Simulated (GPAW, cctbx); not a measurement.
# Bonding in Ti3Sn as X-rays see it

Aim: compute the bonding part of the density of Ti3Sn, find which reflections carry it, and see how it biases an ordinary refinement.

The structure was built from the Cu3Au structure type, with a starting volume within about 10 % of a database entry's, and then relaxed; it need not be the stable form. All numbers below are calculated.

### 1. Relax the structure

The density hangs on the geometry, so cell and atoms are relaxed first, with the symmetry held. The cutoff is set higher than for the density because stress converges slowly with plane waves.

Settings: GPAW 26.7.0, PBE, 570 eV, 5×5×5 k-points, Fermi–Dirac width 0.1 eV, BFGS to 0.03 eV/Å.

```text
cell
1.0
     4.156885539    0.000000000    0.000000000
     0.000000000    4.156885539    0.000000000
     0.000000000    0.000000000    4.156885539
Sn Ti
1 3
Direct
0.000000000 0.000000000 0.000000000
0.000000000 0.500000000 0.500000000
0.500000000 0.000000000 0.500000000
0.500000000 0.500000000 0.000000000
```

```console
$ OMP_NUM_THREADS=1 mpirun -n 4 gpaw python run.py > gpaw.log
```

```text
BFGS:    0      -25.197532        0.078231
BFGS:    1      -25.197770        0.067607
BFGS:    2      -25.200044        0.001957
cell  4.1654 4.1654 4.1654  90.00 90.00 90.00
volume 72.274 A^3, largest force 0.000 eV/A, largest stress 0.02 GPa
```

After 2 steps the volume has changed by +0.6 % and the energy by -0.003 eV; the largest stress left is 0.02 GPa. It took 29 s on 4 cores of Arm Neoverse N1 (shared host), peak memory 0.73 GiB.

Relaxed structure: Pm-3m (no. 221), a = 4.1654 Å, b = 4.1654 Å, c = 4.1654 Å, α = 90.00°, β = 90.00°, γ = 90.00°.

```
atom  mult.  x    y    z
 Sn1      1  0    0    0
 Ti1      3  0  1/2  1/2
```

### 2. Density and charge transfer

X-rays see the whole electron density, so the PAW density is rebuilt with its core regions. Subtracting spherical free atoms from the same code cancels the cores and leaves the deformation density Δρ, the part due to bonding.

Settings: PBE, 450 eV, 6×6×6 k-points, Fermi–Dirac width 0.1 eV; primitive cell of 4 atoms.

```console
$ OMP_NUM_THREADS=1 mpirun -n 4 gpaw python run.py > gpaw.log
```

```text
|iter:   1|       0s |  -25.700644 | -0.03 |       |
|iter:   2|       1s |  -25.560323 | -2.15 | -1.32 |
|iter:   3|       2s |  -25.011695 | -0.86 | -1.35 |
...
|iter:   8|       7s |  -24.998391c| -5.82 | -4.02c|
|iter:   9|       8s |  -24.998396c| -7.07 | -4.94c|
|iter:  10|       8s |  -24.998395c| -7.57c| -5.35c|
```

```text
grid (42, 42, 42)  electrons 116.000  moved by bonding 0.843 e
deformation density beyond 0.5 A of the nuclei: max 0.113, min -0.255 e/A^3
atom        x       y       z   Voronoi charge  moment
Sn1    0.0000  0.0000  0.0000      0.029       0.00
Ti2    0.0000  0.5000  0.5000     -0.010       0.00
Ti3    0.5000  0.0000  0.5000     -0.010       0.00
Ti4    0.5000  0.5000  0.0000     -0.010       0.00
mean inner potential of superposed free atoms 23.748 V
total magnetic moment 0.000 muB
```

Deformation density in a plane through the shortest contact of the Sn atom at the origin, in 0.01 e/Å³ (clipped at ±99); x from -1.6 to 4.5 Å, y from 2.4 down to -2.4 Å:

```text
  1  -1  -6 -10 -15  -9  -5  -1   1  -2  -6  -5  -6  -4   1   0
  1   0  -3  -4  -5  -4  -2   0   1   1  -2  -3  -2   0   1   0
  1   0   0   0   0   0   0   0   1   1   1   1   1   1   1   1
  0   1   1   1   1   1   1   1   0  -1  -1  -2  -2  -1   0   1
  0   1  -1  -5  -5  -4   0   1   0  -3  -6  -9  -7  -4  -1   1
  0   1  -5  -4   .  -5  -4   1  -1  -6 -11   . -12  -7  -2   1
  0   1  -5   .   .   .  -4   1  -1  -7 -22   .   .  -9  -2   1
  0   1  -5  -4   .  -5  -4   1  -1  -6 -11   . -12  -7  -2   1
  0   1  -1  -5  -5  -4   0   1   0  -3  -6  -9  -7  -4  -1   1
  0   1   1   1   1   1   1   1   0  -1  -1  -2  -2  -1   0   1
  1   0   0   0   0   0   0   0   1   1   1   1   1   1   1   1
  1   0  -3  -4  -5  -4  -2   0   1   1  -2  -3  -2   0   1   0
  1  -1  -6 -10 -15  -9  -5  -1   1  -2  -6  -5  -6  -4   1   0
```

Atoms in or within 0.15 Å of the plane: Sn (0.0, 0.0), Ti (3.0, 0.0) Å. Dots mark points within about 0.45 Å of a nucleus; large values next to them are atomic features.

Hardly any net charge crosses the Voronoi midplanes, which need not mean no transfer: free-atom tails already reach into the neighbours' cells. Along the shortest contact from the Sn atom at the map's origin, Sn–Ti at 2.95 Å, Δρ is +0.01 e/Å³ at the midpoint: little piles up between the atoms, as is usual in a metallic crystal, which this run finds. At the midpoints of other shortest contacts it is +0.02 (Ti–Ti, 2.94 Å) e/Å³. Point values carry grid noise of about 0.01 e/Å³. The run needed 10 iterations, 18 s.

### 3. Structure factors

The Fourier components of Δρ, added to those of the free atoms, give the static X-ray structure factors; the Mott–Bethe relation turns them into the Fourier components V of the potential that fast electrons feel.

```text
static structure factors of the conventional cell: F in electrons, V (Mott-Bethe) in volts
   h  k  l      d  |F| table  |F| free   |F| DFT   change   |V| free  |V| DFT  change %
   0  1  0  4.1654    26.477    26.478    26.296   -0.182     1.675    1.875     12.0
   0  1  1  2.9454    25.115    25.165    25.240    0.075     1.560    1.519     -2.7
   1  1  1  2.4049    87.259    87.092    86.777   -0.315    10.603   10.719      1.1
   0  2  0  2.0827    82.574    82.426    81.991   -0.434     9.236    9.356      1.3
   0  2  1  1.8628    22.405    22.418    22.451    0.033     1.228    1.221     -0.6
   1  2  1  1.7005    21.745    21.743    21.662   -0.081     1.148    1.162      1.3
   0  2  2  1.4727    69.417    69.390    69.473    0.082     6.411    6.400     -0.2
   1  2  2  1.3885    20.110    20.082    20.063   -0.019     0.968    0.970      0.2
   0  3  0  1.3885    20.110    20.082    20.035   -0.047     0.968    0.974      0.6
   0  3  1  1.3172    19.644    19.614    19.688    0.075     0.923    0.915     -0.9
   1  3  1  1.2559    62.777    62.811    62.799   -0.012     5.321    5.322      0.0
   2  2  2  1.2024    60.955    61.007    61.131    0.124     5.043    5.031     -0.2
   0  3  2  1.1553    18.406    18.381    18.414    0.032     0.814    0.811     -0.3
   1  3  2  1.1132    18.038    18.018    18.081    0.063     0.785    0.780     -0.6
```

The largest X-ray change is -0.43 e on 020, 0.5 % of |F|. For electrons V goes as (Z − F)/g², so a change of F counts against Z − F, which is small at low angle and wherever the atoms' terms cancel: |V| of 010 moves by +12.0 % (1.68 to 1.88 V) against -0.7 % in |F|. The tabulated Hartree–Fock atoms differ from the free DFT atoms by up to 0.17 e, so the choice of reference atom matters too.

### 4. Convergence

Cutoff and k-mesh: one is changed at a time, to find what the result needs.

```
         run  ΔF 020 (e)  ΔF 111 (e)  ΔF 010 (e)  q(Ti) (e)  moved (e)  time
450 eV 6×6×6      -0.434      -0.315      -0.182     -0.010      0.843  18 s
250 eV 6×6×6      -0.449      -0.331      -0.180     -0.008      0.902  11 s
350 eV 6×6×6      -0.442      -0.322      -0.181     -0.009      0.848  14 s
750 eV 6×6×6      -0.433      -0.315      -0.182     -0.009      0.844  32 s
450 eV 2×2×2      -0.430      -0.347      -0.102     +0.004      0.814  11 s
450 eV 3×3×3      -0.435      -0.329      -0.185     -0.009      0.835  11 s
```

Within 0.01 e of the base on all three: 350 eV 6×6×6 and 750 eV 6×6×6. The largest error, 0.080 e, comes with 450 eV 2×2×2. Times are from shared hosts.

### 5. Refining ordinary atoms against data with bonding

Routine crystallography fits spherical atoms. To see the bias, intensities are simulated from tabulated atoms plus the DFT change ΔF, so that bonding alone can misfit (2468 reflections of the full sphere, merged to the counts below, to 0.5 Å, 1.5 % proportional noise plus counting noise, assumed isotropic U as listed, Δρ smeared by the mean U) and refined with cctbx over different ranges.

```csv
range,data,R1,GooF,U Sn1 (true 0.0047),U Ti1 (true 0.0063),largest shift (Å),"Δρ max, min (e/Å³)"
all data,90,0.0029,1.18,0.0047,0.0063,0.0000,"0.13, -0.21"
"low resolution, d > 0.84",24,0.0037,1.61,0.0047,0.0063,0.0000,"0.09, -0.13"
"high order, d < 0.75",57,0.0023,0.98,0.0047,0.0063,0.0000,"0.17, -0.16"
"occupancies free, d > 0.7",39,0.0033,1.42,0.0047,0.0064,0.0000,"0.09, -0.19"
```

With all data GooF is 1.18, diluted by the many high-angle data; the misfit shows at low resolution; the top residual peak, near noise level, lies 1.67 Å from Ti and 1.67 Å from Ti, between them. No U is off by more than 3 s.u. at low resolution. Symmetry fixes every coordinate, so the shifts are zero by construction. With Sn1 held at 1 and the scale free, the other occupancies refine to Ti1 1.001(0.002), within three s.u. of full.

### 6. Answer

Bonding moves 0.84 e in the primitive cell of Ti3Sn and changes the structure factors of the conventional cell in the table above by at most 0.43 e (020, 0.5 %), and among reflections above 2 % of the strongest by up to 0.7 % (010). The shortest bond, Sn–Ti, has Δρ = +0.01 e/Å³ at its midpoint, with no localised bond charge. Within 0.01 e of the base on all three: 350 eV 6×6×6 and 750 eV 6×6×6. The largest error, 0.080 e, comes with 450 eV 2×2×2. With all data GooF is 1.18, diluted by the many high-angle data. Limits: static density, frozen cores, no spin–orbit coupling.

[Outputs are excerpts: Python notices, other lines and further rows are left out; steps that failed or that the build refused (PBEsol, TPSS) are not shown.]

[Logs are printed without paths, hosts, clocks, repeated set-up lines and the standing remarks that a program may print on its own settings, such as how far it seeks lower states.]
